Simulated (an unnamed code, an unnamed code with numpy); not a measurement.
# Carriers in SiGe (alloy, x = 0.5, one random ordering in a cell of 16 atoms, cell built by hand), part 3 of 3

Wanted: the gap, valleys, effective masses and constant-relaxation-time transport of SiGe (alloy, x = 0.5, one random ordering in a cell of 16 atoms, cell built by hand).

unnamed code; DFT r2SCAN, scalar-relativistic, plane waves, PAW; PAW set soft_1.

So far, gap on the ground-state mesh (eV): step 2 (a first look on a coarse mesh) 0.732; step 3 (relaxing cell and atoms, smearing width 0.02 eV) 0.591; step 4 (relaxing cell and atoms, k-mesh 6×6×6, smearing width 0.02 eV) 0.592; step 5 (relaxing cell and atoms, k-mesh 6×6×6, occupations fixed) 0.591; step 9 (k-mesh 6×6×6, smearing width 0.01 eV, other band count) 0.591.

The structure was built from a prototype and need not be the compound's stable phase.

### Step 10. Transport from the interpolated bands

The bands are interpolated by star functions and summed on a fine mesh. With rigid bands and one relaxation time τ, the Seebeck coefficient is free of τ and the conductivities scale with it.

This step: DFT r2SCAN, scalar-relativistic, plane waves, PAW; PAW set soft_1 (unnamed code with numpy post-processing).

This step gave:

- hole density-of-states mass at 300 K: 0.66 m_e, all valleys
- electron density-of-states mass at 300 K: 0.545 m_e, all valleys; rough where light
- gap used: 0.5906 eV

Rigid bands, constant relaxation time; rows that the mesh does not resolve are left out. Transport, by row, the first 40 of 41 rows:

```csv
T (K),"doping (cm^-3, + holes)",mu - E_VBM (eV),S x (uV/K),S y (uV/K),S z (uV/K),sigma/tau x (1/(Ω m s)),sigma/tau y (1/(Ω m s)),sigma/tau z (1/(Ω m s)),kappa_e/tau x (W/(m K s)),kappa_e/tau y (W/(m K s)),kappa_e/tau z (W/(m K s)),S² sigma/tau x (W/(m K² s)),S² sigma/tau y (W/(m K² s)),S² sigma/tau z (W/(m K² s)),"R_H, B along z (cm³/C)",Lorenz number (1e-8 V²/K²),conductivity mass (m_e),minority/majority carriers,mean S with tau ~ 1/DOS (uV/K)
300,-1.00e21,0.9762,-36,-37.3,-35.5,5.78e19,5.50e19,6.75e19,4.25e14,4.02e14,4.88e14,7.48e10,7.65e10,8.49e10,-0.00581,2.43,0.469,5.40e-19,-11.4
300,-3.00e20,0.8064,-67,-67.5,-67.2,1.94e19,1.77e19,2.21e19,1.33e14,1.25e14,1.55e14,8.70e10,8.06e10,9.97e10,-0.0181,2.32,0.429,1.30e-15,-32.4
300,-1.00e19,0.5988,-257.9,-235.7,-243,4.96e17,5.89e17,6.72e17,3.75e12,4.06e12,4.78e12,3.30e10,3.27e10,3.97e10,-0.533,2.39,0.481,1.20e-10,-176.6
300,-3.00e18,0.5619,-354.5,-331.6,-339.1,1.45e17,1.78e17,2.00e17,1.08e12,1.19e12,1.39e12,1.82e10,1.95e10,2.31e10,-1.81,2.33,0.485,1.60e-9,-272
300,-1.00e18,0.5317,-447.1,-424,-431.6,4.80e16,5.94e16,6.67e16,3.57e11,3.92e11,4.59e11,9.60e9,1.07e10,1.24e10,-5.45,2.31,0.486,1.60e-8,-364.1
300,-1.00e17,0.4714,-644.6,-621.4,-629,4.78e15,5.94e15,6.67e15,3.55e10,3.91e10,4.57e10,1.99e9,2.29e9,2.64e9,-54.6,2.31,0.486,1.60e-6,-561.3
300,1.00e17,0.1266,662.3,659.8,659.9,7.23e15,7.04e15,7.40e15,5.02e10,4.87e10,5.13e10,3.17e9,3.07e9,3.22e9,72.5,2.31,0.39,1.60e-6,591.4
300,1.00e18,0.0666,464.6,462.1,462.2,7.24e16,7.05e16,7.40e16,5.03e11,4.88e11,5.14e11,1.56e10,1.51e10,1.58e10,7.27,2.31,0.39,1.60e-8,394
300,3.00e18,0.0369,371.5,369.1,369.1,2.18e17,2.12e17,2.22e17,1.52e12,1.47e12,1.55e12,3.00e10,2.89e10,3.03e10,2.44,2.32,0.389,1.70e-9,301.6
300,1.00e19,0.0016,272.9,270.7,270.8,7.33e17,7.11e17,7.47e17,5.18e12,5.02e12,5.29e12,5.45e10,5.21e10,5.48e10,0.749,2.36,0.386,1.30e-10,205.3
600,-1.00e21,0.9651,-73.8,-75.5,-71.4,5.76e19,5.48e19,6.64e19,8.42e14,7.97e14,9.42e14,3.14e11,3.12e11,3.38e11,-0.00576,2.41,0.473,3.60e-10,-29.4
600,-3.00e20,0.7886,-124.4,-125.2,-124.1,1.87e19,1.74e19,2.16e19,2.49e14,2.39e14,2.88e14,2.90e11,2.72e11,3.32e11,-0.0183,2.24,0.44,3.60e-8,-64.9
600,-1.00e20,0.6821,-195.4,-188.7,-190.9,6.09e18,5.81e18,7.14e18,8.07e13,8.13e13,9.71e13,2.33e11,2.07e11,2.60e11,-0.0529,2.27,0.444,8.50e-7,-112.8
600,-3.00e19,0.5961,-285.7,-272.1,-276.8,1.74e18,1.75e18,2.11e18,2.40e13,2.50e13,2.97e13,1.42e11,1.29e11,1.62e11,-0.175,2.34,0.453,1.50e-5,-188.7
600,-1.00e19,0.5313,-374.9,-358.6,-364.3,5.70e17,5.83e17,6.99e17,8.14e12,8.55e12,1.01e13,8.01e10,7.50e10,9.28e10,-0.525,2.41,0.456,1.60e-4,-273.5
600,-3.00e18,0.4661,-472.8,-455.8,-462.3,1.70e17,1.76e17,2.10e17,3.01e12,3.11e12,3.60e12,3.81e10,3.65e10,4.49e10,-1.73,2.91,0.457,0.0018,-371.5
600,-1.00e18,0.4092,-534.8,-520,-529.8,5.86e16,6.06e16,7.22e16,2.64e12,2.58e12,2.84e12,1.68e10,1.64e10,2.03e10,-4.75,7.01,0.449,0.016,-446.8
600,-1.00e17,0.3221,-102,-118.2,-167,1.80e16,1.81e16,2.06e16,6.20e12,6.01e12,6.67e12,1.87e8,2.53e8,5.74e8,2.01,55.6,-,0.47,-216.8
600,1.00e17,0.2834,359,342,301.7,2.04e16,2.00e16,2.18e16,5.52e12,5.49e12,6.34e12,2.63e9,2.34e9,1.98e9,16.6,46.5,-,0.47,188.9
600,1.00e18,0.1964,573.5,572.2,569,8.30e16,8.00e16,8.40e16,2.46e12,2.45e12,2.75e12,2.73e10,2.62e10,2.72e10,6.67,5.17,0.348,0.016,478.2
600,3.00e18,0.1397,495.9,495.5,494.6,2.43e17,2.34e17,2.46e17,3.88e12,3.81e12,4.02e12,5.98e10,5.75e10,6.01e10,2.32,2.7,0.351,0.0019,406.9
600,1.00e19,0.0753,395.9,395.7,395,8.12e17,7.81e17,8.20e17,1.16e13,1.13e13,1.17e13,1.27e11,1.22e11,1.28e11,0.697,2.39,0.35,1.60e-4,308.8
600,3.00e19,0.0123,306.2,306.4,305.6,2.46e18,2.37e18,2.48e18,3.44e13,3.35e13,3.47e13,2.31e11,2.22e11,2.32e11,0.23,2.34,0.347,1.60e-5,222.5
600,3.00e20,-0.1675,141.5,142.7,141.1,2.71e19,2.61e19,2.73e19,3.20e14,3.10e14,3.21e14,5.42e11,5.31e11,5.43e11,0.0196,1.97,0.315,4.90e-8,103
600,1.00e21,-0.35,61,62.1,60.4,9.15e19,8.94e19,9.16e19,1.15e15,1.12e15,1.15e15,3.40e11,3.45e11,3.34e11,0.00496,2.09,0.31,4.30e-10,43.3
900,-1.00e21,0.9474,-109.7,-111.6,-105.7,5.74e19,5.46e19,6.54e19,1.23e15,1.18e15,1.36e15,6.91e11,6.81e11,7.30e11,-0.00568,2.36,0.476,4.90e-7,-51.1
900,-3.00e20,0.7587,-173.5,-174.5,-171.3,1.82e19,1.70e19,2.09e19,3.68e14,3.56e14,4.16e14,5.46e11,5.19e11,6.13e11,-0.0185,2.26,0.452,1.90e-5,-98.3
900,-1.00e20,0.6356,-252,-249,-248.2,6.04e18,5.74e18,7.03e18,1.24e14,1.23e14,1.43e14,3.84e11,3.56e11,4.33e11,-0.0543,2.3,0.449,2.70e-4,-162
900,-3.00e19,0.5263,-342.8,-336.7,-338.1,1.80e18,1.74e18,2.12e18,4.82e13,4.83e13,5.47e13,2.12e11,1.98e11,2.43e11,-0.176,2.96,0.449,0.0037,-246.1
900,-1.00e19,0.4384,-384.6,-378,-386.3,6.42e17,6.25e17,7.55e17,4.83e13,4.70e13,5.07e13,9.50e10,8.92e10,1.13e11,-0.436,8.03,-,0.033,-303.7
900,-3.00e18,0.3616,-221,-217.3,-251.1,3.11e17,3.03e17,3.55e17,8.03e13,7.71e13,8.37e13,1.52e10,1.43e10,2.24e10,-0.329,27.6,-,0.24,-226.2
900,-1.00e18,0.3255,-14.4,-12.9,-58.3,2.72e17,2.64e17,3.00e17,9.01e13,8.67e13,9.66e13,56100000,44100000,1.02e9,0.275,36.3,-,0.6,-83.7
900,-1.00e17,0.3073,102.2,102.8,57.3,2.75e17,2.67e17,2.98e17,8.93e13,8.59e13,9.73e13,2.87e9,2.82e9,9.79e8,0.631,36,-,0.95,9.5
900,1.00e17,0.3032,127.5,128.1,83.2,2.78e17,2.69e17,3.00e17,8.85e13,8.52e13,9.68e13,4.52e9,4.42e9,2.07e9,0.702,35.5,-,0.95,31.1
900,1.00e18,0.2851,230.7,231,191.3,2.99e17,2.90e17,3.17e17,8.29e13,7.99e13,9.20e13,1.59e10,1.54e10,1.16e10,0.951,31.3,-,0.6,124.3
900,3.00e18,0.249,369.8,370.1,345.6,3.91e17,3.78e17,4.04e17,6.61e13,6.38e13,7.48e13,5.35e10,5.18e10,4.82e10,1.06,19.4,-,0.24,267.2
900,1.00e19,0.1725,425.8,426.6,420.7,9.08e17,8.76e17,9.17e17,4.09e13,3.97e13,4.52e13,1.65e11,1.59e11,1.62e11,0.568,5.17,-,0.034,345.1
900,3.00e19,0.0855,358.9,360,357.8,2.60e18,2.51e18,2.62e18,5.28e13,5.15e13,5.44e13,3.35e11,3.25e11,3.35e11,0.204,2.28,0.329,0.0038,287
900,1.00e20,-0.0212,262.8,264.1,262.2,8.76e18,8.45e18,8.80e18,1.47e14,1.44e14,1.48e14,6.04e11,5.89e11,6.05e11,0.06,1.87,0.325,2.90e-4,201.4
900,3.00e20,-0.1407,175.8,177.3,175.3,2.70e19,2.61e19,2.71e19,4.28e14,4.19e14,4.29e14,8.33e11,8.21e11,8.32e11,0.0187,1.77,0.317,2.00e-5,135
```

Mean of the diagonal. The Seebeck coefficient by p-type doping:

| p-type doping (cm^-3) | 300 K (μV/K) | 600 K (μV/K) | 900 K (μV/K) |
| --- | --- | --- | --- |
| 1.0e17 | 661 | 334 | 113 |
| 1.0e18 | 463 | 572 | 218 |
| 3.0e18 | 370 | 495 | 362 |
| 1.0e19 | 271 | 396 | 424 |
| 3.0e19 | - | 306 | 359 |
| 1.0e20 | - | - | 263 |
| 3.0e20 | - | 142 | 176 |
| 1.0e21 | - | 61.2 | 85.2 |

The density of states has structure finer than the step of the table below, so its rows give means over 0.1 eV, whole bins alone (the curve runs from -1.5 to 2.08 eV). Peaks (eV: height): -1.26: 8.06, -0.78: 4.24.

Table of density of states by energy, zero at the valence-band maximum; means over each step:

| energy (eV) | density of states (states/eV/cell) |
| --- | --- |
| -1.4 | 6.69 |
| -1.3 | 7.08 |
| -1.2 | 7.08 |
| -1.1 | 4.74 |
| -1.0 | 3.70 |
| -0.9 | 3.14 |
| -0.8 | 3.53 |
| -0.7 | 2.99 |
| -0.6 | 2.32 |
| -0.5 | 1.86 |
| -0.4 | 1.69 |
| -0.3 | 1.48 |
| -0.2 | 1.27 |
| -0.1 | 0.478 |
| 0.0 | 0.0919 |
| 0.1 | 0 |
| 0.2 | 0 |
| 0.3 | 0 |
| 0.4 | 0 |
| 0.5 | 0 |
| 0.6 | 0.0890 |
| 0.7 | 0.424 |
| 0.8 | 0.932 |
| 0.9 | 1.42 |
| 1.0 | 2.08 |
| 1.1 | 2.74 |
| 1.2 | 3.33 |
| 1.3 | 3.67 |
| 1.4 | 4.25 |
| 1.5 | 4.99 |
| 1.6 | 5.92 |
| 1.7 | 7.04 |
| 1.8 | 8.10 |
| 1.9 | 8.40 |
| 2.0 | 9.65 |

The hot, lightly doped rows show conduction by both carriers. Its onset is set by the gap, which a semilocal level does not get right.

Settings: bands on 6×6×6 points, 390 star functions (5 a point), sums on 33×33×33; no shift of the gap.

The thermal density-of-states mass of electrons, 0.55 mₑ, differs from 0.24 mₑ from the curvature and the valley count: higher valleys or non-parabolic bands add states within kT.

### Step 11. Summary of results

```
gap                                                      : 0.591 eV, direct
valence-band maximum                                     : Γ
conduction-band minimum                                  : Γ
electron masses (mₑ)                                     : 0.138, 0.261, 0.383
hole masses along [100], from the top branch down (mₑ)   : 0.0856, 0.341, 0.25
hole masses along [001], from the top branch down (mₑ)   : 0.338, 0.585, 0.0727
Seebeck coefficient at 300 K, n-type 1e19 cm⁻³ (x, y, z) : -258, -236, -243 µV/K
Seebeck coefficient at 300 K, p-type 1e19 cm⁻³ (x, y, z) : 273, 271, 271 µV/K
```

In words: SiGe (alloy, x = 0.5, one random ordering in a cell of 16 atoms, cell built by hand) has a direct gap of 0.59 eV at this level, from Γ to Γ, with conductivity masses of 0.22 mₑ (from the curvature) for electrons and 0.39 mₑ (thermal average) for holes. The thermal electron mass at 300 K is 0.49 mₑ, far from the curvature value, so the band is not a simple parabola over kT or further valleys take part. The conduction valley is anisotropic: its heaviest mass is 2.8 times its lightest. At low doping and high temperature, carriers excited across this gap cut the Seebeck coefficient and raise the Lorenz number. Between 1e17 and 1e18 cm⁻³ the Seebeck coefficient of holes falls by 198 µV/K, the (k/e) ln 10 = 198 µV/K a decade of a non-degenerate gas. At 300 K and 1e18 cm⁻³ the holes give a Lorenz number of 2.31e-8 V²/K², against 1.86e-8 for one parabolic band: non-parabolic or further bands raise it, and so does an edge that the interpolation resolves poorly, so the value is rough. At 300 K and 1e18 cm⁻³ the electrons give a Lorenz number of 2.31e-8 V²/K², against 1.86e-8 for one parabolic band: non-parabolic or further bands raise it, and so does an edge that the interpolation resolves poorly, so the value is rough. Semilocal functionals usually give gaps that are too small, and light masses that are too light along with them. Spin–orbit coupling is left out, which can shift and split bands of the heavier elements. The PAW files were made for PBE, whichever functional acts on the valence electrons. One small ordered cell stands for the alloy; a random alloy has other splittings and another bowing.

Measured cost of this study's runs, whether or not they are used above (unnamed code, r2SCAN, SiGe, 16 atoms, cutoff 500 eV), all on 4 threads of Intel Xeon at 2.50GHz (Skylake/Cascade Lake), shared host:

| run | k-mesh | dense mesh | runs | wall time |
| --- | --- | --- | --- | --- |
| SCF | 4×4×4 | – | 1 | 91 s |
| cell relaxation | 4×4×4 | – | 1 | 6.6 min |
| cell relaxation | 6×6×6 | – | 2 | 6.5 to 9.3 min each |
| SCF, dense-mesh levels and bands, from a saved state | 6×6×6 | 6×6×6 | 1 | 5.7 min |
| SCF and states at listed k-points, from a saved state | 6×6×6 | – | 3 | 2.9 to 7.7 min each |

Each time is that of one step. Some steps read the files of earlier runs, which need not all be listed here.

[Launcher and loader lines and one remark on files are left out of these logs.]

[Logs are printed without paths, hosts, clocks, repeated set-up lines and the standing remarks that a program may print on its own settings, such as how far it seeks lower states.]

[Hosts, paths, dates, database ids (printed as entryN), source tags and the programs' standing remarks are cut or masked in the printed files.]
